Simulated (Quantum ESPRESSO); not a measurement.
# Calculated records

### Work function and surface energy of V(100) against thickness

The cell holds 8 atoms: 8 V. Cell: a = 3.020 Å, b = 3.020 Å, c = 25.570 Å, α = 90.0°, β = 90.0°, γ = 90.0°. It derives from V. Vacuum lies along c.

```
CELL_PARAMETERS angstrom
3.02000 0.00000 0.00000
0.00000 3.02000 0.00000
0.00000 0.00000 25.57000
ATOMIC_POSITIONS crystal
V 0.50000 0.50000 0.29331
V 0.00000 0.00000 0.35237
V 0.50000 0.50000 0.41142
V 0.00000 0.00000 0.47047
V 0.50000 0.50000 0.52953
V 0.00000 0.00000 0.58858
V 0.50000 0.50000 0.64763
V 0.00000 0.00000 0.70669
```

| Property | Result |
| --- | --- |
| method | plane-wave DFT, PBE, GBRV ultrasoft pseudopotentials (and 1 further level or step) |
| program | Quantum ESPRESSO 7.5 |
| settings of one run | cutoff 40 Ry, smearing, Marzari-Vanderbilt smearing, smearing width 0.02 Ry, SCF threshold 1.00e-7, metal on, maxstep 100, builder bcc100, a 3.02, (3, 4, 5, 6, 7, 8) layers, vacuum 7.5, k 10, k2 10, gbrv-pbe-1.5 potentials, 10×10×1 k-mesh, assume isolated esm, esm bc bc1 |
| cost | 3 runs, 32 min in all on 4 MPI ranks of Arm Neoverse V2, shared host (the runs of this entry) |
| notes | This run has no spin polarisation, although V can carry a moment. The slabs are cut from the bulk at the tabulated lattice constant and not relaxed; the surface energy comes from a straight line through the energies of all but the thinnest slab. |
| work function of the thickest slab, PBE, GBRV ultrasoft | 3.84 eV |
| unrelaxed surface energy, PBE, GBRV ultrasoft | 2.77 J/m² |
| work function of the thickest slab, PBEsol, GBRV ultrasoft | 3.92 eV |
| unrelaxed surface energy, PBEsol, GBRV ultrasoft | 3.13 J/m² |

The thickest slab gives a work function of 3.84 eV and the series an unrelaxed surface energy of 2.77 J/m² (PBE, GBRV ultrasoft). The work function swings by 0.05 eV over 3 to 8 layers and by 0.00 eV over the last step; confined states crossing the Fermi level and the finite mesh both contribute.

[Logs are printed without paths, hosts, clocks, repeated set-up lines and the standing remarks that a program may print on its own settings, such as how far it seeks lower states.]

[Hosts, paths, dates, database ids (printed as entryN), source tags and the programs' standing remarks are cut or masked in the printed files.]

[Maps of the electrostatic potential energy from the unnamed code leave out the sawtooth potential of an applied field or a dipole correction, so their vacuum need not be flat; planar profiles and work functions include it.]
